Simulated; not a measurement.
# linear C chain: one bond drawn out

How fast does the current decay across a gap in a linear C chain?

Calculated with an electronic-structure code; DFT PBE, plane waves, PAW; relaxation of a chain's period, in the first sound run; inputs show where later runs differ.

## Step 1: The starting structure

The cell holds 1 atom: 1 C. Its edges and angles: a = 7.500 Å, b = 7.500 Å, c = 1.414 Å, α = 90.0°, β = 90.0°, γ = 90.0°. Vacuum lies along a and b. The structure's axis is c.

## Step 2: The relaxed wire

Band widths follow the bond lengths, so the chain is relaxed first. The atoms and the third cell vector are free; the box across stays fixed as vacuum. Moments are seeded so that a magnetic state can form if it lies lower. A Fermi-Dirac smearing is set since the result may be a metal. The pressure printed is a third of the stress's trace over the whole box, vacuum included; only the stress along the axis is relaxed.

input.yaml

```yaml
crystal:
  lattice:
    - [7.5, 0.0, 0.0]
    - [0.0, 7.5, 0.0]
    - [0.0, 0.0, 1.4136]
  atoms:
    - { symbol: C, position: [0.5, 0.5, 0.0], spin: 0.3 }
magnetization:
  spin_polarized: true
kpoints:
  mp_grid: { grid: [1, 1, 57] }
scf:
  occupations: { method: fermi_dirac, width: 0.05 }
hamiltonian:
  xc: pbe
relax:
  cell: { fix: [a, b, alpha, beta, gamma] }
  max_steps: 60
```

Started as:

```console
$ dft run input.yaml --threads 4 --pin off --max-ram 8192MiB --backend cpu --events-out ev --progress --plain --runs-dir out
```

Numbers of over 12 decimals in the logs are rounded to 6 here.

The program printed:

```text
Engine: dft, x86_64-unknown-linux-gnu
Pseudopotentials: kind: paw
Pseudopotential: C, paw, valence charge 4, recommended cutoff 420 eV (normal), C.paw
Functional definition: PBE
  parameter kappa = 0.804
  parameter beta = 0.066725
  exchange = pbe_x(kappa = kappa, mu = beta*pi^2/3)
  correlation = pbe_c(beta = beta)
Crystal: 1 atoms, lattice volume = 79.515 Å³
Basis set: ecut = 420 eV, 1581 PW (Γ), exchange–correlation on 108×108×20 points (8 copies of the dense FFT grid, shifted against one another)
Bands: 7, of which v1, the nominal top of the filled ones, is band 2 counted from 1 (1 counted from 0)
Symmetry: 16 space group operations
Space group: P4/mmm (ITA 123), of the structure as read, at distance tolerance 4.3e-5 Å
Magnetic group: BNS 123.339 (UNI 999), of the structure as read, at distance tolerance 4.3e-5 Å
k-points: 29 of 57
Non-local potential: C, projectors of the file, l = 0: 2, l = 1: 2, l = 2: 1
PAW form: soft (Blöchl's): semilocal exchange-correlation on the pseudo side does not see the compensation charge
PAW one-centre angular grid: C, 110 points (default); XC on 64 Gauss nodes
Initial density: superposition of atomic densities (neutral atoms: chi_scale 0, normalization atom)
Starting moments: Σ|m| = 0.3 μB on 1 of 1 site
Initial wavefunctions: pseudopotential atomic-orbital guess
Functional: x = pbe(κ = 0.804, μ = 0.219515), c = pbe(β = 0.066725)
SCF iter   1: F=—  HF=-249.711465 eV  |F-HF|=—  |Δ(HF+E_count)|=         —  Δρ=2.01e-2 (↑1.34e-2 ↓2.01e-2)  dr2=7.48e-1  dr2_m=2.95e-2  M=0.041 μB ∫|m|=0.043 μB  β_m=0.30  ethr=3.10e-3  ⟨swp⟩=6.2  Hψ=3228  notcnv=0
preconditioner: auto → none  [insulator: Δε(μ)=0.434 eV  Ē_g=16.226 eV  σ=0.050 eV  W_gap=0.55  n_scr=8 (ndim 8)  ℏωp=7.2 eV  f_vac=0.680  D(μ)=0.41/eV (n_scr^D=4)  ε∞_Penn≈1.2]
SCF iter   2: F=—  HF=-249.503551 eV  |F-HF|=—  |Δ(HF+E_count)|=   2.08e-1  Δρ=1.22e-2 (↑8.33e-3 ↓1.22e-2)  dr2=2.18e-1  dr2_m=1.57e-2  M=0.036 μB ∫|m|=0.037 μB  β_m=0.30  ethr=3.10e-3  ⟨swp⟩=2.9  Hψ=1193  notcnv=0  defer=30
SCF iter   3: F=—  HF=-249.434978 eV  |F-HF|=—  |Δ(HF+E_count)|=   6.86e-2  Δρ=4.55e-3 (↑4.55e-3 ↓3.76e-3)  dr2=8.30e-3  dr2_m=7.98e-3  M=0.034 μB ∫|m|=0.035 μB  β_m=0.30  ethr=3.10e-3  ⟨swp⟩=2.1  Hψ=727  notcnv=0  defer=30
SCF iter   4: F=—  HF=-249.438199 eV  |F-HF|=—  |Δ(HF+E_count)|=   3.22e-3  Δρ=2.61e-3 (↑2.15e-3 ↓2.61e-3)  dr2=5.02e-4  dr2_m=4.05e-3  M=0.032 μB ∫|m|=0.033 μB  β_m=0.30  ethr=2.07e-4  ⟨swp⟩=2.7  Hψ=694  notcnv=0  defer=43
SCF iter   5: F=—  HF=-249.439758 eV  |F-HF|=—  |Δ(HF+E_count)|=   1.56e-3  Δρ=1.74e-3 (↑1.74e-3 ↓1.72e-3)  dr2=5.59e-6  dr2_m=2.18e-3  M=0.030 μB ∫|m|=0.030 μB  β_m=0.30  ethr=1.26e-5  ⟨swp⟩=2.6  Hψ=577  notcnv=0  defer=43
SCF iter   6: F=—  HF=-249.440697 eV  |F-HF|=—  |Δ(HF+E_count)|=   9.39e-4  Δρ=1.31e-3 (↑1.29e-3 ↓1.31e-3)  dr2=6.83e-7  dr2_m=1.23e-3  M=0.027 μB ∫|m|=0.027 μB  β_m=0.30  ethr=1.40e-7  ⟨swp⟩=2.2  Hψ=716  notcnv=0  defer=42
SCF iter   7: F=—  HF=-249.441223 eV  |F-HF|=—  |Δ(HF+E_count)|=   5.27e-4  Δρ=9.98e-4 (↑9.98e-4 ↓9.97e-4)  dr2=1.64e-9  dr2_m=7.25e-4  M=0.023 μB ∫|m|=0.023 μB  β_m=0.30  ethr=1.71e-8  ⟨swp⟩=2.2  Hψ=505  notcnv=0  defer=42
Mixer restart at iter 7: flushing history
spin-set hold released at iteration 7 (site moments contracting): the magnetisation degrees of freedom join the quasi-Newton model from the next iteration; the mixer history was flushed
SCF iter   8: F=—  HF=-249.441537 eV  |F-HF|=—  |Δ(HF+E_count)|=   3.14e-4  Δρ=7.80e-4 (↑7.80e-4 ↓7.80e-4)  dr2=9.69e-10  dr2_m=4.44e-4  M=0.020 μB ∫|m|=0.020 μB  β_m=0.60  ethr=4.10e-11  ⟨swp⟩=3.6  Hψ=682  notcnv=0  defer=42
SCF iter   9: F=—  HF=-249.442087 eV  |F-HF|=—  |Δ(HF+E_count)|=   5.49e-4  Δρ=1.73e-4 (↑1.73e-4 ↓1.73e-4)  dr2=1.21e-10  dr2_m=2.18e-5  M=0.006 μB ∫|m|=0.006 μB  β_m=0.82  ethr=2.42e-11  ⟨swp⟩=4.2  Hψ=749  notcnv=0  defer=42
SCF iter  10: F=—  HF=-249.442121 eV  |F-HF|=—  |Δ(HF+E_count)|=   3.42e-5  Δρ=3.46e-5 (↑3.45e-5 ↓3.46e-5)  dr2=1.40e-10  dr2_m=8.69e-7  M=0.001 μB ∫|m|=0.001 μB  β_m=0.91  ethr=3.02e-12  ⟨swp⟩=4.6  Hψ=793  notcnv=0  defer=42
SCF iter  11: F=—  HF=-249.442122 eV  |F-HF|=—  |Δ(HF+E_count)|=   1.48e-6  Δρ=3.11e-6 (↑3.11e-6 ↓2.82e-6)  dr2=1.45e-10  dr2_m=6.40e-9  M=-0.000 μB ∫|m|=0.000 μB  β_m=0.96  ethr=3.02e-12  ⟨swp⟩=4.6  Hψ=972  notcnv=0
SCF iter  12: F=—  HF=-249.442122 eV  |F-HF|=—  |Δ(HF+E_count)|=   8.70e-9  Δρ=4.49e-7 (↑4.49e-7 ↓2.78e-7)  dr2=1.17e-10  dr2_m=8.19e-11  M=0.000 μB ∫|m|=0.000 μB  β_m=0.79  ethr=3.02e-12  ⟨swp⟩=3.0  Hψ=799  notcnv=0
SCF iter  13: F=—  HF=-249.442122 eV  |F-HF|=—  |Δ(HF+E_count)|=  8.37e-11  Δρ=1.60e-7 (↑1.52e-7 ↓1.60e-7)  dr2=1.22e-13  dr2_m=1.78e-11  M=0.000 μB ∫|m|=0.000 μB  β_m=0.80  ethr=2.93e-12  ⟨swp⟩=2.0  Hψ=681  notcnv=0
SCF iter  14: F=-249.442122 eV  HF=-249.442122 eV  |F-HF|=2.84e-13  |Δ(HF+E_count)|=  3.66e-11  Δρ=1.74e-8 (↑1.74e-8 ↓1.70e-8)  dr2=5.29e-15  dr2_m=2.13e-13  M=0.000 μB ∫|m|=0.000 μB  ethr=1.00e-12  ⟨swp⟩=2.0  Hψ=677  notcnv=0
WARN: the starting moments were not kept: the SCF closed with an absolute magnetisation of 6.9e-7 μB, where they sum to 0.3 μB in size (1 site). That is at most 0.1 of that sum. Measured as dr2_m measures the in/out step, that magnetisation stands 2.4e-13 eV from none, at or under the dr2_threshold of 1.0e-7 eV: it is no larger than a step whose dr2_m would equal this threshold. The system may hold no moment; this SC [...]
SCF 1 converged in 14 iterations: F = -249.442122 eV  dr2 = 5.29e-15
  greatest PAW one-centre occupation: 0.628 electrons in one spin orbital (limit 2), on the C atom at site 0 (counted from 0), in its partial waves of l = 0
relax step   1: F+E_penalty+E_count = -249.44212248 eV  Δ(F+E_penalty+E_count) = +0.000e0 eV  max|allowed force component| = 0.000e0 eV/Å  Δτ_max = 0.0000 Å  P = -6.616 GPa  Ω = 79.515 Å³  fix = [a, b, alpha, beta, gamma]  reactions: a +0.018, b +0.018 GPa  (14 SCF iters, dr2 threshold 1.00e-7 eV, accepted)
Crystal: 1 atoms, lattice volume = 75.639 Å³
Basis set: ecut = 420 eV, 1501 PW (Γ), exchange–correlation on 108×108×20 points (8 copies of the dense FFT grid, shifted against one another)
Initial density: handed on by an earlier stage of this run
Starting moments: Σ|m| = 0.3 μB on 1 of 1 site; this step starts from the density that it was given
Initial wavefunctions: those handed on with the density
iter 1 solved again at ethr=1.73e-3 eV; its pass at ethr=3.10e-3 eV (dr2=6.93e-2 eV) is discarded
[...]
SCF iter   6: F=-249.958714 eV  HF=-249.958714 eV  |F-HF|=1.22e-8  |Δ(HF+E_count)|=   4.55e-7  Δρ=4.52e-6 (↑4.47e-6 ↓4.52e-6)  dr2=1.75e-9  dr2_m=1.19e-8  M=0.000 μB ∫|m|=0.000 μB  β_m=0.96  ethr=2.14e-10  ⟨swp⟩=4.2  Hψ=948  notcnv=0
iter 7 did not close the SCF: its close was put off for a magnetic moment that had not settled (scf_convergence_deferred on its scf_iter line)
SCF iter   7: F=-249.958714 eV  HF=-249.958714 eV  |F-HF|=1.90e-11  |Δ(HF+E_count)|=   2.41e-8  Δρ=3.53e-7 (↑3.53e-7 ↓3.04e-7)  dr2=6.96e-11  dr2_m=3.85e-11  M=0.000 μB ∫|m|=0.000 μB  β_m=0.93  ethr=4.38e-11  ⟨swp⟩=1.5  Hψ=1160  notcnv=0
SCF iter   8: F=-249.958714 eV  HF=-249.958714 eV  |F-HF|=5.12e-13  |Δ(HF+E_count)|=  6.07e-11  Δρ=3.50e-8 (↑3.50e-8 ↓2.87e-8)  dr2=3.61e-13  dr2_m=4.92e-13  M=0.000 μB ∫|m|=0.000 μB  ethr=1.74e-12  ⟨swp⟩=1.0  Hψ=1104  notcnv=0
the starting moments were not kept: the SCF closed with an absolute magnetisation of 5.1e-7 μB, where they sum to 0.3 μB in size (1 site). That is at most 0.1 of that sum. Measured as dr2_m measures the in/out step, that magnetisation stands 1.5e-13 eV from none, at or under the dr2_threshold of 1.0e-7 eV: it is no larger than a step whose dr2_m would equal this threshold.
SCF 3 converged in 8 iterations: F = -249.958714 eV  dr2 = 3.61e-13
  greatest PAW one-centre occupation: 0.697 electrons in one spin orbital (limit 2), on the C atom at site 0 (counted from 0), in its partial waves of l = 0
relax step   3: F+E_penalty+E_count = -249.95871386 eV  Δ(F+E_penalty+E_count) = -1.302e-1 eV  max|allowed force component| = 0.000e0 eV/Å  Δτ_max = 0.0000 Å  P = +0.530 GPa  Ω = 71.762 Å³  energy of the carried Pulay correction = +2.330e-3 eV  fix = [a, b, alpha, beta, gamma]  reactions: a +0.033, b +0.033 GPa  (8 SCF iters, dr2 threshold 1.00e-7 eV, accepted)
[...]
relax step   4: F+E_penalty+E_count = -249.96041454 eV  Δ(F+E_penalty+E_count) = -1.701e-3 eV  max|allowed force component| = 0.000e0 eV/Å  Δτ_max = 0.0000 Å  P = +0.009 GPa  Ω = 72.160 Å³  energy of the carried Pulay correction = +2.201e-3 eV  fix = [a, b, alpha, beta, gamma]  reactions: a +0.033, b +0.033 GPa  (7 SCF iters, dr2 threshold 1.00e-7 eV, accepted)
[...]
relax step   5: F+E_penalty+E_count = -249.95914738 eV  Δ(F+E_penalty+E_count) = +1.267e-3 eV  max|allowed force component| = 0.000e0 eV/Å  Δτ_max = 0.0000 Å  P = -0.015 GPa  Ω = 72.160 Å³  fix = [a, b, alpha, beta, gamma]  reactions: a +0.013, b +0.013 GPa  stress off target by 7.21e-2 GPa on what of the cell is left free  SCF on the basis re-selected at this cell (its energy is not comparable with the rows above)  (5 SCF iters)
[...]
relax step   6: F+E_penalty+E_count = -249.95915804 eV  Δ(F+E_penalty+E_count) = -1.065e-5 eV  max|allowed force component| = 0.000e0 eV/Å  Δτ_max = 0.0000 Å  P = +0.008 GPa  Ω = 72.141 Å³  energy of the carried Pulay correction = +6.447e-6 eV  fix = [a, b, alpha, beta, gamma]  reactions: a +0.013, b +0.013 GPa  (6 SCF iters, dr2 threshold 1.30e-8 eV, accepted)
iter 1 solved again at ethr=7.34e-8 eV; its pass at ethr=3.10e-3 eV (dr2=2.94e-6 eV) is discarded
SCF iter   1: F=—  HF=-249.959146 eV  |F-HF|=—  |Δ(HF+E_count)|=         —  Δρ=7.31e-7 (↑7.31e-7 ↓7.30e-7)  dr2=1.34e-10  dr2_m=2.97e-13  M=0.000 μB ∫|m|=0.000 μB  β_m=0.30  ethr=7.34e-8  ⟨swp⟩=3.3  Hψ=4429  notcnv=0
eigensolver tolerance schedule: the retry pair's looser diagonalisation over-reported the residual by 21902.11 of it (diagonalisation noise at 1.08 of the residual, at the tolerance the schedule requests for it); recorded, not acted on — ethr = c·dr2/N_el stays at c = 1.0e-1
preconditioner: auto → none  [insulator: Δε(μ)=0.742 eV  Ē_g=19.161 eV  σ=0.050 eV  W_gap=0.75  n_scr=12 (ndim 8)  ℏωp=8.7 eV  f_vac=0.734  D(μ)=0.53/eV (n_scr^D=4)  ε∞_Penn≈1.2]
SCF iter   2: F=—  HF=-249.959146 eV  |F-HF|=—  |Δ(HF+E_count)|=   4.82e-7  Δρ=4.95e-7 (↑4.95e-7 ↓4.95e-7)  dr2=6.16e-11  dr2_m=9.00e-14  M=0.000 μB ∫|m|=0.000 μB  β_m=0.59  ethr=3.35e-12  ⟨swp⟩=3.1  Hψ=628  notcnv=0
SCF iter   3: F=—  HF=-249.959146 eV  |F-HF|=—  |Δ(HF+E_count)|=  2.40e-10  Δρ=9.02e-8 (↑8.86e-8 ↓9.02e-8)  dr2=1.12e-11  dr2_m=3.52e-14  M=0.000 μB ∫|m|=0.000 μB  β_m=0.49  ethr=1.54e-12  ⟨swp⟩=2.2  Hψ=505  notcnv=0
SCF iter   4: F=-249.959146 eV  HF=-249.959146 eV  |F-HF|=7.39e-13  |Δ(HF+E_count)|=  1.36e-12  Δρ=3.76e-8 (↑3.57e-8 ↓3.76e-8)  dr2=2.54e-12  dr2_m=2.22e-14  M=0.000 μB ∫|m|=0.000 μB  ethr=1.00e-12  ⟨swp⟩=4.8  Hψ=1006  notcnv=0
the starting moments were not kept: the SCF closed with an absolute magnetisation of 2.2e-7 μB, where they sum to 0.3 μB in size (1 site). That is at most 0.1 of that sum. Measured as dr2_m measures the in/out step, that magnetisation stands 2.7e-14 eV from none, at or under the dr2_threshold of 1.0e-11 eV: it is no larger than a step whose dr2_m would equal this threshold.
SCF 7 converged in 4 iterations: F = -249.959146 eV  dr2 = 2.54e-12
relax step   7: F+E_penalty+E_count = -249.95914607 eV  Δ(F+E_penalty+E_count) = +1.196e-5 eV  max|allowed force component| = 0.000e0 eV/Å  Δτ_max = 0.0000 Å  P = +0.008 GPa  Ω = 72.141 Å³  fix = [a, b, alpha, beta, gamma]  reactions: a +0.013, b +0.013 GPa  stress off target by 1.20e-3 GPa on what of the cell is left free  SCF on the basis re-selected at this cell (its energy is not comparable with the rows above)  (4 SCF iters)
basis re-selected at this cell: Δ(F+E_penalty+E_count) = +1.196e-5 eV, ΔP = +0.000 GPa vs the last step (what re-selecting the basis moved, of the pressure what is left beyond the Pulay correction that the steps carried, after the strain that the cell walked since its last selection, with what the two solves' SCF thresholds leave and, on support functions, any second-order correction that the steps lacked; it is no measure of the basis error at this ecutwfc). This SCF's stress stands 1.20e-3 GPa from its target on what of the cell is left free (relax.cell.stress_tol is 5.00e-2 GPa) and its largest allowed force component is 0.00e0 eV/Å (relax.f_tol is 1.00e-2 eV/Å): [rest of the remark cut]
SCF converged after 4 iterations
Magnetization: 0.0000 μB (2.0000 up, 2.0000 down)
Absolute magnetization: 0.0000 μB (∫|ρ↑−ρ↓|, with the PAW one-centre terms)
Spin contamination: 0.0000 ħ² per cell (⟨S²⟩ above its minimum at these occupations)
Per-site moments (μB) at R_I (Å): [(6.36446890673179e-8, 0.529038)]
Free energy (F): -249.959146 eV
Harris-Foulkes:  -249.959146 eV  (|F-HF|=7.39e-13)
Internal energy: -249.955200 eV  (E = F + TS)
E sigma→0 (E₀):  -249.957173 eV
Entropy (-TS):   -0.003946 eV (-3.946 meV/atom)
Fermi energy:    -3.929299 eV
--- Per-component energies (eV) ---
  E_band       = -48.247187
  E_kinetic    = 88.451182
  E_local      = -462.316640  (includes V_loc(G=0)·N_el)
  E_nonlocal   = 27.911890
  E_hartree    = 181.071616
  E_xc         = -46.660843
  E_vxc        = -57.552396  (∫ρ·V_xc dr)
  E_paw        = -99.421736  (= ΣΔE_a)
  E_vpaw       = -6.884434  (= ΣTr[D̂ρ^β])
  E_aug_tail   = 0.000008  (compensation charges beyond the density's cutoff)
  E_ewald      = 61.009323
  E_smearing   = -0.003946  (= −TS)
  E_closure    = -0.000000  (closes the sum)
  Σ components = -249.959146   (vs F -249.959146, Δ=0.00e0)
--- Forces (eV/Å), atoms counted from 1 ---
  atom   1  C     -0.00000000     0.00000000     0.00000000
  max |Σ_I F_I| component: 1.01e-28 eV/Å
--- Stress (GPa, compression-positive) ---
        0.013066       0.000000       0.000000
        0.000000       0.013066       0.000000
        0.000000       0.000000      -0.001202
  P = ⅓ Tr σ = 0.0083 GPa (0.083 kbar)
--- Relaxed structure (5 steps of the walk, 5 accepted, 2 SCFs on fresh bases) ---
  F+E_penalty+E_count = -249.95914607 eV   max|allowed force component| = 0.000e0 eV/Å   (the final SCF, on the basis selected at the relaxed cell)
  cell:  # Å, volume = 72.1415 Å³
    - [7.5, 0.0, 0.0]
    - [0.0, 7.5, 0.0]
    - [0.0, 0.0, 1.282516]
  atoms:
    - { symbol: C, position: [0.500000, 0.500000, 0.0] }
```

Wall time 3.6 s (4 threads of Intel Xeon Platinum 8488C (Sapphire Rapids), shared host); peak memory 0.37 GiB.

Relaxation path:

```csv
step,energy less that of the first step (eV),largest force component (eV/Å),pressure (GPa),volume (Å³)
1,0.0000,0.0000,-6.62,79.52
2,-0.3864,0.0000,-3.76,75.64
3,-0.5166,0.0000,0.53,71.76
4,-0.5183,0.0000,0.01,72.16
5*,-0.5170,0.0000,-0.02,72.16
6,-0.5170,0.0000,0.01,72.14
7*,-0.5170,0.0000,0.01,72.14
```

Relaxation steps marked * repeat the geometry before them on a plane-wave basis chosen anew for their cell, so energy and pressure can jump there.

```csv
cell as run,before,after,change
c (Å),1.414,1.283,-9.3 %
```

The relaxed structure:

```cif
data_structure
_symmetry_space_group_name_H-M 'P 1'
_symmetry_Int_Tables_number 1
_cell_length_a 7.5000
_cell_length_b 7.5000
_cell_length_c 1.2825
_cell_angle_alpha 90.000
_cell_angle_beta 90.000
_cell_angle_gamma 90.000
_cell_volume 72.14
loop_
_atom_site_label
_atom_site_type_symbol
_atom_site_fract_x
_atom_site_fract_y
_atom_site_fract_z
_atom_site_occupancy
C1 C 0.50000 0.50000 0.00000 1
```

Numbers from this step:

| Quantity | Value |
| --- | --- |
| energy at zero smearing | -249.9572 eV |
| cell length along the wire | 1.283 Å |

The cell's length comes to 1.283 Å with no moment.

## Step 3: The perfect wire

This step: DFT PBE, plane waves, PAW; channels and complex bands of a perfect chain.

At the relaxed period the Bloch states of the perfect chain are found at each energy: those that move forward count the open channels, and those that decay describe how a disturbance dies away inside the wire itself. An energy step of 0.035 eV is under the 0.039 eV that the program asks for its thermal average at 300 K.

input.yaml

```yaml
crystal:
  lattice:
    - [7.5, 0.0, 0.0]
    - [0.0, 7.5, 0.0]
    - [0.0, 0.0, 1.2825155506]
  atoms:
    - { symbol: C, position: [0.5, 0.5, 0.0] }
kpoints:
  mp_grid: { grid: [1, 1, 63] }
scf:
  occupations: { method: fermi_dirac, width: 0.05 }
hamiltonian:
  xc: pbe
output:
  transmission:
    e_range: [-2, 2]
    de: 0.035
    kmesh: [1, 1]
    reduced_basis: true
    leads: [[0, 0]]
```

The program printed:

```text
[...]
Crystal: 1 atoms, lattice volume = 72.141 Å³
Basis set: ecut = 420 eV, 1405 PW (Γ)
Bands: 6, of which v1, the nominal top of the filled ones, is band 2 counted from 1 (1 counted from 0)
Symmetry: 16 space group operations
[...]
k-points: 32 of 63
[...]
SCF iter   1: F=—  HF=-249.958402 eV  |F-HF|=—  |Δ(HF+E_count)|=         —  Δρ=3.15e-3  dr2=2.75e-3  ethr=1.77e-3  ⟨swp⟩=5.6  Hψ=1640  notcnv=0
[...]
SCF iter   6: F=-249.959571 eV  HF=-249.959571 eV  |F-HF|=8.21e-12  |Δ(HF+E_count)|=   2.74e-9  Δρ=1.73e-7  dr2=2.27e-11  ethr=7.99e-12  ⟨swp⟩=2.9  Hψ=794  notcnv=0
SCF 1 converged in 6 iterations: F = -249.959571 eV  dr2 = 2.27e-11
[...]
transmission: 2 of 12 steps passed
transmission: 4 of 12 steps passed
[...]
transmission: 12 of 12 steps passed
SCF converged after 6 iterations
Free energy (F): -249.959571 eV
[...]
Internal energy: -249.956000 eV  (E = F + TS)
E sigma→0 (E₀):  -249.957786 eV
Entropy (-TS):   -0.003571 eV (-3.571 meV/atom)
Fermi energy:    -3.691265 eV
[...]
--- Band table (eV; the first three rows and the last of 32) ---
[...]
--- Transmission ---
  basis      : 497 plane waves across, 2 finite elements along
  points     : 1, standing for a mesh of 1 x 1
  filling    : by the input's occupations and mesh, since the crystals that have channels conduct as metals do. If one of these is a semiconductor, that mesh has misplaced its level
  energies   : 115 from -2.000000 to 1.990000 eV about the Fermi level, 0.035000 eV apart; the leads are filled to 0.000000 eV, and channels, transmission and decay are at -0.005000 eV
  crystal 0  : C1, at the sites [0, 0], period 1.2825 Å: whole cells are its period
    offset         : up to 0.0000 Å between an atom of the period and one for which it stands
    filled         : 112.3 meV over the level at which it is neutral
    channels       : 2.000000e0 a spin
    conductance    : 2.7549e14 S/m² at 300 K; may be off by some 0.0 % by where its bands' edges are placed, 0.0 % from the distance to neutral
```

It took 2.8 s on 4 threads; peak memory 0.37 GiB; 8.1 s of CPU time.

This step gave:

| Property | Result |
| --- | --- |
| energy at zero smearing | -249.9578 eV |
| channels at the energy nearest the Fermi level, one spin | 2 |
| conductance of the lead as this run defines it | 2.000 G₀ |
| band gap | 0 eV |

The open channels of the lead, one spin stays at 2 for energy from -2 to 1.99 eV.

The slowest values at each energy, most degenerate partners merged, listed up to 1.5 1/Å. Im kz of the slowest decaying states against energy, zero at the Fermi level:

```csv
energy (eV),decay 1 (Å⁻¹),decay 2 (Å⁻¹),decay 3 (Å⁻¹),decay 4 (Å⁻¹)
-2.000,0.866,1.27,1.47,-
-1.790,0.867,1.25,1.45,1.50
-1.615,0.868,1.23,1.43,1.48
-1.405,0.869,1.20,1.41,1.46
-1.195,0.870,1.18,1.39,1.44
-0.985,0.870,1.16,1.37,1.42
-0.810,0.869,1.14,1.36,1.41
-0.600,0.868,1.11,1.33,1.39
-0.390,0.867,1.09,1.31,1.37
-0.215,0.865,1.06,1.30,1.35
-0.005,0.863,1.04,1.27,1.33
0.205,0.860,1.01,1.25,1.31
0.415,0.857,0.980,1.23,1.29
0.590,0.854,0.955,1.21,1.27
0.800,0.850,0.925,1.19,1.25
1.010,0.846,0.894,1.17,1.22
1.185,0.841,0.867,1.15,1.20
1.395,0.834,0.836,1.12,1.18
1.605,0.799,0.830,1.10,1.16
1.815,0.762,0.824,1.07,1.13
```

By hand: the program gives 2.7549 × 10^14 S/m² over the cell's cross-section of 56.25 Å² = 5.625 × 10^-19 m², so one cell conducts 1.550 × 10^-4 S. Divided by G0 = 2e²/h = 7.748 × 10^-5 S this is 2.00 G0, a resistance of 6.45 kΩ.

At the computed energy nearest the Fermi level there are 2 channels a spin, and the thermal average gives 2.00 G₀.

(Continued in part 2 of 4.)

[Logs are printed without paths, hosts, clocks, repeated set-up lines and the standing remarks that a program may print on its own settings, such as how far it seeks lower states.]

[Hosts, paths, dates, database ids (printed as entryN), source tags and the programs' standing remarks are cut or masked in the printed files.]
